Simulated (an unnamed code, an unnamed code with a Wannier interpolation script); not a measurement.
# G0W0 band structure of GeS (puckered monolayer (GeS type))

G0W0 gives levels on a mesh alone; what do the bands of GeS (puckered monolayer (GeS type)) look like between the points?

Main program and level: unnamed code; LDA, Wannier functions and G0W0, plane waves, PAW.

Most raw output is cut from this account.

## (1) Starting point

The cell holds 4 atoms: 2 Ge and 2 S. Cell: a = 3.968 Å, b = 3.706 Å, c = 28.000 Å, α = 90.0°, β = 90.0°, γ = 90.0°. Vacuum lies along c.

The structure was relaxed with LDA. The structure was generated from a model, not taken from a measurement. The runs that relaxed it are not among those shown. The default PAW set here is soft_2. Its files were made with PBE. The Coulomb interaction is cut off across the vacuum.

## (2) LDA bands

Levels along a band path, at the cheap level, show where the edges lie and whether the meshes to come will hold them.

This step: DFT, LDA, plane waves, PAW.

input.yaml reads:

```yaml
crystal:
  lattice:
    - [3.9682029594, 0.0, 0.0]
    - [0.0, 3.7060340689, 0.0]
    - [0.0, 0.0, 28.0]
  atoms:
    - { symbol: Ge, position: [0.0913370232, 0.0, 0.5428536711] }
    - { symbol: S, position: [0.5086629768, 0.5, 0.54079276] }
    - { symbol: Ge, position: [0.5913370232, 0.5, 0.4571463289] }
    - { symbol: S, position: [0.0086629768, 0.0, 0.45920724] }
  periodic: [true, true, false]
kpoints:
  mp_grid: { grid: [10, 12, 1] }
  band_path:
    path: [[0, 0, 0], [0.5, 0, 0], [0.5, 0.5, 0], [0, 0.5, 0], [0, 0, 0]]
    npoints: 10
hamiltonian:
  xc: lda
scf:
  occupations: { method: fermi_dirac, width: 0.02 }
  n_extra_bands: 201
output:
  eigenvalues: true
  forces: true
  stress: true
  fatbands: true
  write_density: true
  write_potential: true
  elf: true
  volumetric_format: npy
```

Started as:

```bash
> dft run input.yaml --threads 3 --pin off --max-ram 92160MiB --backend cuda --events-out ev --progress --plain --runs-dir out --devices 1 --max-vram 13GiB  # rebuilt from the run's record
```

The job ended after 33 s (1 × NVIDIA H100 80GB HBM3 (shared by 6 runs) with 3 threads of AMD EPYC 7R13 (Zen 3), shared host; peak memory 2.2 GiB).

Numbers from this step:

| Property | Result |
| --- | --- |
| filled bands | 20 |
| gap | 1.171 eV |
| valence top at | k = (0.400, 0.000, 0.000) |
| conduction bottom at | k = (0.000, 0.400, 0.000) |
| least direct gap | 1.359 eV |

The gap is indirect, with the least direct gap 0.19 eV higher.

Electronic bands along the path, in eV, zero at the top of the highest nominally filled band:

```tsv
point	band 17	band 18	band 19	band 20	band 21	band 22	band 23	band 24
Γ	-3.90	-2.32	-2.29	-0.61	1.38	2.62	3.75	4.13
halfway	-3.14	-2.14	-1.07	-0.71	1.71	2.24	2.97	3.22
X	-2.49	-2.49	-0.51	-0.51	1.84	1.84	2.43	2.43
halfway	-3.17	-3.17	-1.71	-1.71	3.00	3.00	3.87	3.87
S	-4.38	-4.38	-2.10	-2.10	3.42	3.42	5.25	5.25
halfway	-3.35	-3.35	-1.86	-1.86	2.80	2.80	3.67	3.67
Y	-2.60	-2.60	-0.93	-0.93	1.61	1.61	2.01	2.01
halfway	-3.38	-2.30	-1.07	-0.94	1.71	2.14	2.83	3.54
Γ	-3.90	-2.32	-2.29	-0.61	1.38	2.62	3.75	4.13
```

ELF in the ca plane at fractional y = 0.000, with atoms of Ge and S within 0.2 Å of it. It is the smooth field of the valence electrons, not physical close to the nuclei.

Ten even steps from '0' (0.00) to '9' (0.90), each cell a mean:
```
00000000000000001368963687443468974100000000
00000000000000000136888874235677531000000000
00000000000000000012467642012221100000000000
00000000000000000000122210000000000000000000
00000000000000000000000000000000000000000000
00000000000000000000011100112211000000000000
00000000000000000012466532223333210000000000
00000000000000000147999875321246642000000000
00000000000000001479986897410036885200000000
00000000000000001479940497420147986200000000
```
Columns run along c (16.0 Å, from fractional 0.17 to 0.74 of the cell), rows up along a (4.0 Å). Atoms in or near the plane, at fractional coordinates: Ge at (0.54, 0.09), S at (0.46, 0.01).

Valence density in the ca plane at fractional y = 0.000, with atoms of Ge and S within 0.2 Å of it. It is the smooth field of the valence electrons, not physical close to the nuclei.

Ten steps, logarithmic in the rise over the least value, from '0' (0 e/Å³) to '9' (33 e/Å³), each cell a mean:
```
00000000000000000001232321123321000000000000
00000000000000000000122211011110000000000000
00000000000000000000011100000000000000000000
00000000000000000000000000000000000000000000
00000000000000000000000000000000000000000000
00000000000000000000000000000000000000000000
00000000000000000000011100011110000000000000
00000000000000000000122211135521000000000000
00000000000000000001233322269951000000000000
00000000000000000001221232259841000000000000
```
Columns run along c (16.0 Å, from fractional 0.17 to 0.74 of the cell), rows up along a (4.0 Å). Atoms in or near the plane, at fractional coordinates: Ge at (0.54, 0.09), S at (0.46, 0.01).

## (3) Wannier functions (Ge:4s Ge:4p S:3p) on 20×24×1

Localised functions give a small Hamiltonian that interpolates between mesh points at no cost.

This step: maximally localised Wannier functions, LDA, plane waves, PAW.

input.yaml, the sections that differ from step 2:

```yaml
kpoints:
  mp_grid: { grid: [10, 12, 1] }
scf:
  occupations: { method: fixed }
  n_extra_bands: 201
output:
  wannier:
    kmesh: [20, 24, 1]
    projections:
      - { species: Ge, l: s, shell: 4 }
      - { species: Ge, l: p, shell: 4 }
      - { species: S, l: p, shell: 3 }
    minimise: true
    write_hr: true
    seedname: w
    conv_tol: 1.0e-07
    max_iter: 4000
    disentanglement:
      window: [-13.79, 2.99]
      frozen_window: [-13.79, -1.61]
      conv_tol: 1.0e-08
# crystal, hamiltonian: as in step 2
```

Run time: 52 s. Hardware: 1 × NVIDIA H100 80GB HBM3 (shared by 6 runs) with 3 threads; peak memory 3.1 GiB; 92 s of CPU time.

Numbers from this step:

```
gauge-invariant spread     : 29.42 Å²
diagonal spread            : 0.1883 Å²
off-diagonal spread        : 3.084 Å²
total spread               : 32.69 Å²
least projectability       : 0.2825
localisation steps         : 33
disentanglement steps      : 535
r.m.s. interpolation error : 3.31e-5 eV
r.m.s. error near the gap  : 4.52e-5 eV
```

Near the gap the model misses directly solved bands by 0.0 meV r.m.s. and by 0 meV at most in the window tested. This tests the starting bands, not the corrections carried with them.

Wannier functions, by row:

```tsv
function	x (Å)	y (Å)	z (Å)	spread (Å²)	nearest atom	distance (Å)
1	0.923	0	14.87	2.973	Ge1	0.653
2	2.907	1.853	13.13	2.973	Ge3	0.653
3	0.484	0	15.91	2.551	Ge1	0.723
4	0.036	0.571	14.99	2.645	Ge1	0.69
5	0.036	-0.571	14.99	2.645	Ge1	0.69
6	2.468	1.853	12.09	2.551	Ge3	0.723
7	2.02	2.424	13.01	2.645	Ge3	0.69
8	2.02	1.282	13.01	2.645	Ge3	0.69
9	2.001	1.853	15.33	1.842	S2	0.19
10	2.04	1.909	15.1	1.846	S2	0.072
11	2.04	1.797	15.1	1.846	S2	0.072
12	0.017	0	12.67	1.842	S4	0.19
13	0.056	0.056	12.9	1.846	S4	0.072
14	0.056	-0.056	12.9	1.846	S4	0.072
```

Frozen up to 3.07 eV; above it the model need not follow the bands. Electronic bands along the path, in eV, zero at the valence-band top:

```tsv
point	band 17	band 18	band 19	band 20	band 21	band 22	band 23	band 24
Γ	-3.90	-2.32	-2.29	-0.61	1.38	2.62	3.84	4.60
halfway	-3.14	-2.14	-1.07	-0.71	1.71	2.24	2.97	3.22
X	-2.49	-2.49	-0.51	-0.51	1.84	1.84	2.43	2.43
halfway	-3.17	-3.17	-1.71	-1.71	3.00	3.00	3.87	3.87
S	-4.38	-4.38	-2.10	-2.10	3.48	3.48	5.44	5.44
halfway	-3.35	-3.35	-1.86	-1.86	2.80	2.80	3.67	3.67
Y	-2.60	-2.60	-0.93	-0.93	1.61	1.61	2.01	2.01
halfway	-3.38	-2.30	-1.07	-0.94	1.71	2.14	2.83	3.54
Γ	-3.90	-2.32	-2.29	-0.61	1.38	2.62	3.84	4.60
```

The same for Kohn-Sham, solved directly:

```tsv
point	band 17	band 18	band 19	band 20	band 21	band 22	band 23	band 24
Γ	-3.90	-2.32	-2.29	-0.61	1.38	2.62	3.75	4.13
X	-2.49	-2.49	-0.51	-0.51	1.84	1.84	2.43	2.43
S	-4.38	-4.38	-2.10	-2.10	3.42	3.42	5.25	5.25
Y	-2.60	-2.60	-0.93	-0.93	1.61	1.61	2.01	2.01
Γ	-3.90	-2.32	-2.29	-0.61	1.38	2.62	3.75	4.13
```

## (4) G0W0 at every point of the mesh: 10×12×1 mesh, 669 empty bands, screening to 80 eV

G0W0 replaces the xc potential by the self-energy, built once from these orbitals. Only a window of levels is corrected, while the sums run over the empty bands that the input names.

This step: G0W0 on LDA, plane waves, PAW.

input.yaml, the sections that differ from step 3:

```yaml
scf:
  occupations: { method: fixed }
gw:
  n_empty_bands: 669
  ecut_chi: 80.0
  qp_bands: [v8, c5]
  screening: { model: contour_deformation }
# crystal, kpoints, hamiltonian: as in step 3
# output: removed
```

Elapsed: 16 min, on 1 × NVIDIA H100 80GB HBM3 (shared by 6 runs) with 3 threads; peak memory 5.9 GiB; 29 min of CPU time.

Numbers from this step:

```yaml
bands_summed: 689
plane_waves_in_the_screening_matrix: 637
q_points_in_the_mesh: 120
g0w0_gap_on_the_mesh: 1.887 eV
k_of_the_valence_top: 0.4, 0, 0
k_of_the_conduction_bottom: 0, 0.4167, 0
starting_gap_on_the_mesh: 1.184 eV
z_at_the_valence_top: 0.7292
z_at_the_conduction_bottom: 0.7437
least_direct_g0w0_gap_on_the_computed_points: 2.061 eV
```

The gap on the mesh goes from 1.18 eV to 1.89 eV, a correction of +0.70 eV. Between the two edge states, bare exchange in place of the xc potential would open the gap by 4.48 eV, and correlation takes back 3.77 eV.

## (5) Interpolating the corrections

A script adds the corrections, carried to the Wannier functions and back, to the LDA levels, along the path and on a 13×13×1 mesh.

| Item | Value |
| --- | --- |
| G0W0 gap over the zone | 1.858 eV |
| starting gap over the zone | 1.159 eV |
| least direct G0W0 gap | 2.038 eV |
| G0W0 gap on the mesh | 1.887 eV |
| valence width, start | 8.976 eV |
| valence width, G0W0 | 9.085 eV |
| gap by a rigid shift | 1.862 eV |

Levels solved directly plus the interpolated quasiparticle correction. Limits: finite bands, cutoff and mesh; gap short on this mesh; no spin-orbit coupling. The quasiparticle bands at the labelled points (eV, zero at the valence-band top of each set):

```tsv
point	band 17	band 18	band 19	band 20	band 21
Γ	-4.15	-2.55	-2.51	-0.80	1.98
halfway	-3.36	-2.37	-1.27	-0.78	2.37
X	-2.72	-2.72	-0.54	-0.54	2.55
halfway	-3.46	-3.46	-1.91	-1.91	3.71
S	-4.63	-4.63	-2.40	-2.40	4.14
halfway	-3.62	-3.62	-2.09	-2.09	3.52
Y	-2.85	-2.85	-1.06	-1.06	2.31
halfway	-3.61	-2.53	-1.20	-1.16	2.37
Γ	-4.15	-2.55	-2.51	-0.80	1.98
```

The same for LDA:

```tsv
point	band 17	band 18	band 19	band 20	band 21
Γ	-3.90	-2.32	-2.29	-0.61	1.38
X	-2.49	-2.49	-0.51	-0.51	1.84
S	-4.38	-4.38	-2.10	-2.10	3.42
Y	-2.60	-2.60	-0.93	-0.93	1.61
Γ	-3.90	-2.32	-2.29	-0.61	1.38
```

Corrections by starting level (eV, on the run's own energy scale, so only their differences matter):

```tsv
start	correction
-8.94	−0.20
-8.22	−0.18
-6.95	−0.16
-4.83	−0.32
-4.07	−0.43
-3.45	−0.34
-2.75	−0.38
-2.26	−0.31
-1.14	−0.24
-0.61	−0.28
-0.38	−0.16
1.45	+0.63
1.78	+0.58
2.39	+0.69
2.99	+0.72
3.46	+0.70
4.32	+0.66
5.29	+0.72
```

## (6) LDA+SOC bands, for comparison

Spin-orbit coupling can split or shift the edges; a non-collinear run measures by how much.

This step: DFT, LDA with spin-orbit coupling, plane waves, PAW.

input.yaml, the sections that differ from step 4:

```yaml
kpoints:
  mp_grid: { grid: [10, 12, 1] }
  band_path:
    path: [[0, 0, 0], [0.5, 0, 0], [0.5, 0.5, 0], [0, 0.5, 0], [0, 0, 0]]
    npoints: 10
scf:
  occupations: { method: fermi_dirac, width: 0.02 }
  n_extra_bands: 10
magnetization:
  noncollinear: true
  spin_orbit: true
output:
  eigenvalues: true
  forces: true
  stress: true
# crystal, hamiltonian: as in step 4
# gw: removed
```

Run time: 16 s. Hardware: 1 × NVIDIA H100 80GB HBM3 (shared by 6 runs) with 3 threads; peak memory 1.6 GiB.

Numbers from this step:

- filled bands: 40
- gap: 1.135 eV
- valence top at: k = (0.400, 0.000, 0.000)
- conduction bottom at: k = (0.000, 0.400, 0.000)
- least direct gap: 1.350 eV

The gap stands −0.04 eV against LDA.

The electronic bands at the labelled points (eV, zero at the top of the highest nominally filled band):

```tsv
point	band 37	band 38	band 39	band 40	band 41	band 42	band 43	band 44
Γ	-2.27	-2.27	-0.61	-0.61	1.37	1.37	2.62	2.62
halfway	-1.08	-1.08	-0.71	-0.71	1.70	1.70	2.24	2.24
X	-0.51	-0.51	-0.51	-0.51	1.83	1.83	1.83	1.83
halfway	-1.74	-1.74	-1.69	-1.69	2.95	2.95	3.04	3.04
S	-2.12	-2.12	-2.09	-2.09	3.41	3.41	3.43	3.43
halfway	-1.89	-1.86	-1.85	-1.82	2.74	2.77	2.82	2.83
Y	-0.95	-0.95	-0.91	-0.91	1.57	1.57	1.64	1.64
halfway	-1.11	-1.04	-0.94	-0.93	1.70	1.70	2.11	2.18
Γ	-2.27	-2.27	-0.61	-0.61	1.37	1.37	2.62	2.62
```

## (7) Results

| Item | Value |
| --- | --- |
| LDA gap | 1.16 eV |
| G0W0 gap over the zone | 1.86 eV, indirect |
| least direct G0W0 gap, in the model | 2.04 eV |
| with the spin-orbit change | 1.82 eV |
| GW settings | 10×12×1 mesh, 669 empty bands, screening to 80 eV |
| known limits | not at the basis limit; no spin-orbit coupling |

In words: The Wannier model follows the LDA bands to under 1 meV r.m.s. near the gap. The G0W0 gap over the zone is 1.86 eV, indirect, from k = (0.385, 0.000, 0.000) to k = (0.000, 0.403, 0.000); on the mesh alone it is 1.89 eV, and a rigid shift of the LDA bands would give 1.86 eV. The valence width in the model goes from 8.98 eV to 9.08 eV. LDA+SOC gives a gap of 1.14 eV on the same path, a spin-orbit change of −0.04 eV that would bring the G0W0 gap to 1.82 eV. Bands and cutoff are finite, so the gap is not at the basis limit. The miss can reach some tenths of an eV and take either sign; the mesh is an error of its own. Above the frozen window of the model the interpolated levels need not meet the computed ones, even at points of the mesh.

[Paths, hosts, dates, memory and timing lines, banners, echoed tables and standing remarks are left out of the program output.]

[Logs are printed without paths, hosts, clocks, repeated set-up lines and the standing remarks that a program may print on its own settings, such as how far it seeks lower states.]

[Runs of the session that timed out or met a known fault of the program may be left out.]

[Hosts, paths, dates, database ids (printed as entryN), source tags and the programs' standing remarks are cut or masked in the printed files.]
